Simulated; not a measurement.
# SiC (F-43m): C_i (4-fold void), q = −2, part 2 of 2

Aim: the structure, spin and electronic states of C_i (4-fold void) in SiC (F-43m) with charge −2. The model is a cell of 54 host atoms with 1 C put in.

Plane-wave PAW DFT, r2SCAN; relaxation and single points of a defect supercell at fixed charge in a uniform background.

So far. Step 2 (Geometry, r2SCAN): Among the atoms that came to bonding distance: C4–C55 1.40 Å (from 2.18).

## (3) Single point on the relaxed structure

Level of this step: plane-wave PAW DFT, r2SCAN; single point of a charged defect supercell on the structure relaxed with r2SCAN; PAW set soft_1.

This run also reports how far each state near the gap is spread, and the spin density at the nuclei.

Input file qm2_M2.point/input.yaml:

```yaml
crystal:
  checkpoint: "../qm2_M2.relax.run"
  host: checkpoint
total_charge: -2
basis:
  ecutwfc: 500
  xc_grid: 2
hamiltonian:
  xc: r2scan
  pseudopotentials: { kind: paw, paw: { folder: soft_1 } }
kpoints:
  mp_grid: { grid: [2, 2, 2], shift: [0.5, 0.5, 0.5] }
magnetization:
  spin_polarized: true
  initial_magnetization: 2
  spin_locking: { lock_magnetization: hard }
scf:
  occupations: { method: fixed }
  max_iter: 100
output:
  forces: true
  eigenvalues: true
  charged_corrections:
    epsilon: 7.06
    static_epsilon: 10.43
    defect_position: [0.25, 0.916667, 0.25]
  eigenstates: { localisation: true }
  populations: true
  efg: {}
checkpoint:
  read: "../qm2_M2.relax.run"
  write: "../qm2_M2.point.run"
  compress: false
  write_wavefunctions: false
  write_every: 100000
```

Started as:

```sh
$ dft run input.yaml --threads 4 --pin off --max-ram 7536MiB --backend cpu --events-out ev --progress --plain --runs-dir out
```

Numbers of over 12 decimals in the logs are rounded to 6 here.

Log:

```text
[...]
crystal.checkpoint: the structure is that of <dir>, a `relax` run, at its step 15: its result, under r2scan at a charge of -2 e; 55 atoms read, 0 with a starting moment; crystal.structure_sha256 for this input is
[...]
Crystal: 55 atoms, lattice volume = 558.142 Å³
Basis set: ecut = 500 eV, 14163 PW (Γ), exchange–correlation on 144×144×144 points (8 copies of the dense FFT grid, shifted against one another)
Bands: 167, of which v1, the nominal top of the filled ones, is band 111 counted from 1 (110 counted from 0)
Symmetry: 1 space group operations
[...]
k-points: 4 of 8 (time reversal used)
[...]
Stability of the state it starts from, as read at its close in the collinear treatment: not read, because the mixer in use, unlike msr1, does not test its closes by its own steps (another_mixer); its run was given moments
Starting moments: Σ|m| = 2 μB on 55 of 55 sites; this step starts from the density that it was given
[...]
SCF iter   1: F=—  HF=-24287.070788 eV  |F-HF|=—  |Δ(HF+E_count)|=         —  Δρ=9.52e-7 (↑9.52e-7 ↓9.51e-7)  dr2=1.45e-8  dr2_τ=8.01e-11  dr2_m=5.94e-12  M=2.000 μB ∫|m|=2.098 μB  β_m=1.20  ethr=2.06e-11  ⟨swp⟩=3.5  Hψ=3142  notcnv=0
[...]
SCF iter   2: F=-24287.070788 eV  HF=-24287.070788 eV  |F-HF|=4.35e-9  |Δ(HF+E_count)|=   3.31e-9  Δρ=7.16e-7 (↑7.15e-7 ↓7.16e-7)  dr2=7.84e-9  dr2_τ=4.47e-11  dr2_m=9.32e-13  M=2.000 μB ∫|m|=2.098 μB  ethr=6.51e-12  ⟨swp⟩=2.4  Hψ=2259  notcnv=0
SCF 1 converged in 2 iterations: F = -24287.070788 eV  dr2 = 7.84e-9
[...]
this state was not tested for a lower state beside it, because the mixer in use, unlike msr1, does not test its closes by its own steps (another_mixer; see scf.mixing.algorithm and scf.lower_state_search)
SCF converged after 2 iterations
Magnetization: 2.0000 μB (112.0000 up, 110.0000 down)
Absolute magnetization: 2.1018 μB (∫|ρ↑−ρ↓|, with the PAW one-centre terms)
[...]
Per-site moments (μB) at R_I (Å): [(0.00956605, 0.747558), (0.037945, 0.747558), (0.00828173, 0.695116), [... 52 left out ...]
Free energy (F): -24287.070788 eV
[...]
Internal energy: -24287.070788 eV  (E = F + TS)
E sigma→0 (E₀):  -24287.070788 eV
Fermi energy:    11.933046 (↑ 11.955105, ↓ 11.024882) eV
[...]
--- Forces (eV/Å), atoms counted from 1 ---
  atom   1  Si     0.00383736    -0.00341800     0.00425425
  atom   2  C     -0.00522369    -0.01645619    -0.00739172
  atom   3  Si     0.00819067    -0.00587886     0.00776808
  [... 12 atoms left out ...]
  atom  16  C      0.01056201     0.00660417    -0.00476142
  [... 2 atoms left out ...]
  atom  19  Si     0.00448194    -0.00360573     0.01115590
  atom  20  C     -0.00591756     0.00502595    -0.00272843
  atom  21  Si     0.01183172    -0.00346425     0.00745987
  [... 10 atoms left out ...]
  atom  32  C      0.00653547     0.00212813    -0.00185530
  atom  33  Si    -0.00277753    -0.00407159    -0.00400473
  atom  34  C     -0.00532425     0.00637116     0.00074561
  [... 20 atoms left out ...]
  atom  55  C     -0.01130860    -0.00363031     0.01325683
  max |Σ_I F_I| component: 2.33e-3 eV/Å
--- PAW observables at the nuclei: V_zz in 10²¹ V/m², potentials from the cell's mean, atoms counted from 1 ---
  [... 2 lines on atoms farther from the defect left out ...]
  atom   2  C  V_zz =    -1.522218   η = 0.5855   by run symmetry: allowed
            electrostatic potential = -419.128249 V   contact ρ = 865.825584 e/Å³   contact ρ_s (e/Å³): all electrons +0.463489, valence +0.478034
  atom   3  Si V_zz =    -4.595720   η = 0.0809   by run symmetry: allowed
[...]
atom  16  C  V_zz =    -1.542879   η = 0.5782   by run symmetry: allowed
[...]
atom  19  Si V_zz =    +0.938095   η = 0.6696   by run symmetry: allowed
[...]
atom  20  C  V_zz =    -0.443083   η = 0.7806   by run symmetry: allowed
[...]
atom  21  Si V_zz =    -2.588252   η = 0.2256   by run symmetry: allowed
[...]
atom  32  C  V_zz =    -0.140382   η = 0.5189   by run symmetry: allowed
[...]
atom  33  Si V_zz =    +0.943577   η = 0.7038   by run symmetry: allowed
[...]
atom  34  C  V_zz =    -0.456444   η = 0.7883   by run symmetry: allowed
[...]
atom  55  C  V_zz =    +2.630665   η = 0.4356   by run symmetry: allowed
[...]
--- Charged-cell corrections in eV (Makov–Payne, q = -2.000 e, ε = 7.060 of the electrons, 10.430 with the ions) ---
[...]
E_corr1          = +1.430985  (monopole, q²α_M/2εL)
  F Makov-Payne    = n/a  (the rows are of the electrons' constant alone; dft place-levels tells what screens the charge)
[...]
--- Band table (eV; the first three rows and the last of 8) ---
[...]
[... further k-points left out ...]
--- Löwdin populations: 55 sites ---
  site symbol       q [e]    m [muB]
     0     Si      2.9643     0.0402
     1      C      4.9942     0.0564
     2     Si      2.9909     0.0267
  [... 12 atoms left out ...]
    15      C      4.9941     0.0559
  [... 2 atoms left out ...]
    18     Si      2.9612     0.0165
    19      C      4.9906     0.0167
    20     Si      2.8875    -0.0064
  [... 10 atoms left out ...]
    31      C      4.9879     0.0095
    32     Si      2.9608     0.0164
    33      C      4.9907     0.0172
  [... 20 atoms left out ...]
    54      C      4.6270     0.7895
  spilling = 0.011459 (of n_electrons = 222.000000)
```

It took 60 s on 4 threads of Arm Neoverse V1, shared host; peak memory 2.8 GiB.

States next to the filling edge at the first k-point, on the run's own zero (eigenstates.tsv). The participation number counts the atoms that a state is spread over, of 55; bands count from 0.

```tsv
spin	band	energy (eV)	occupation	participation	largest share on	share
down	104	8.758	1.00	39.7	C30	0.05
down	105	8.763	1.00	41.1	C30	0.04
down	106	9.233	1.00	39.4	C16	0.04
down	107	9.315	1.00	40.2	C22	0.04
down	108	9.420	1.00	16.4	C55	0.16
down	109	10.835	1.00	8.9	C4	0.23
down	110	12.169	0.00	46.3	Si3	0.06
down	111	12.348	0.00	49.9	Si13	0.03
down	112	12.551	0.00	47.2	Si13	0.04
down	113	12.884	0.00	46.9	Si3	0.05
down	114	12.919	0.00	22.0	C55	0.17
up	106	9.138	1.00	20.7	C55	0.12
up	107	9.277	1.00	39.9	C24	0.04
up	108	9.285	1.00	38.6	C55	0.05
up	109	10.567	1.00	8.5	C4	0.24
up	110	11.408	1.00	4.8	C55	0.43
up	111	11.955	1.00	40.2	Si3	0.08
up	112	12.291	0.00	50.3	Si13	0.03
up	113	12.448	0.00	47.3	Si13	0.04
up	114	12.731	0.00	45.6	Si3	0.05
up	115	13.040	0.00	52.0	Si23	0.03
up	116	13.159	0.00	47.7	Si11	0.03
```

Under r2SCAN at the first k-point of a 2×2×2 shifted mesh, the highest filled state is spin up, spread over 40 of 55 atoms, and the lowest empty one, 0.21 eV above it, is spin down, spread over 46 of 55 atoms.

Löwdin populations of the atoms near the centre, and their excess over far atoms of the same element, which can also hold differences between inequivalent host sites (the log counts sites from 0):

```tsv
atom	distance from the centre (Å)	electrons	excess
C55	1.27	4.627	-0.370
Si33	1.88	2.961	-0.017
Si19	1.88	2.961	-0.017
Si21	1.89	2.887	-0.091
Si3	2.02	2.991	0.013
C32	2.18	4.988	-0.009
C34	2.23	4.991	-0.006
C20	2.23	4.991	-0.006
```

The largest moments in the atoms' spheres: C55 0.27, C2 0.04, C16 0.04, C4 0.04, Si9 0.02, Si5 0.02 μB.

Isotropic hyperfine couplings from the contact spin densities (Fermi contact term with core polarisation, no dipolar part), the largest:

```tsv
atom	isotope	distance from the centre (Å)	contact spin density (e/Å³)	A (MHz)
C55	13C	1.27	0.812	67.6
Si9	29Si	3.68	1.02	-67.1
Si5	29Si	3.68	1.01	-66.4
C2	13C	2.30	0.463	38.6
C16	13C	2.30	0.461	38.4
C6	13C	4.84	0.251	20.9
C10	13C	4.84	0.247	20.6
Si15	29Si	3.67	0.244	-16.0
Si1	29Si	3.67	0.242	-16.0
Si3	29Si	2.02	0.242	-15.9
```

## (4) Summary of results

```yaml
charge: −2
total_moment: 2.00 μB, locked in the input
energy_gained_in_the_first_finished_relaxation_of_this_state_as_set_up: 4.88 eV, from the start as set up
largest_displacement_from_the_places_given_at_the_start: 1.28 Å
neighbours_of_c55: C 1.40, Si 1.69, Si 1.83, C 2.53, C 2.53, Si 2.61, Si 2.63 Å
highest_filled_state_at_the_first_k_point: spin up, spread over 40 of 55 atoms
lowest_empty_state_at_the_first_k_point: 0.21 eV above it, spin down, spread over 46 of 55 atoms
```

In words: At charge −2 the cell relaxes by 4.88 eV from its start (a figure that depends in part on that start) in its first finished relaxation; after the last one (r2SCAN) atoms stand up to 1.28 Å from the places given at the start; at the first k-point the highest filled state is spread over 40 of 55 atoms and the lowest empty one lies 0.21 eV above it. The energy fell by 4.883 eV from the randomly displaced start; against the sites as typed, C55 ends farthest off, by 1.28 Å, once the mean shift is taken out. C55 ends 1.27 Å from where it was put, so the defect's name tells the start alone. Under r2SCAN the spin or a carrier reads as spread out; as far as it is, those hyperfine couplings shrink as the cell grows and aren't those of a centre alone. Limits: r2SCAN makes the gap too small and tends to spread out bound carriers.

[Logs are printed without paths, hosts, clocks, repeated set-up lines and the standing remarks that a program may print on its own settings, such as how far it seeks lower states.]

[Hosts, paths, dates, database ids (printed as entryN), source tags and the programs' standing remarks are cut or masked in the printed files.]

[A defect's name tells the site on which it was built; relaxed atoms can leave that site.]

[For some hosts the program warned that the k-mesh of the response run may be too coarse for force constants and the static dielectric constant; such warnings are not shown here.]
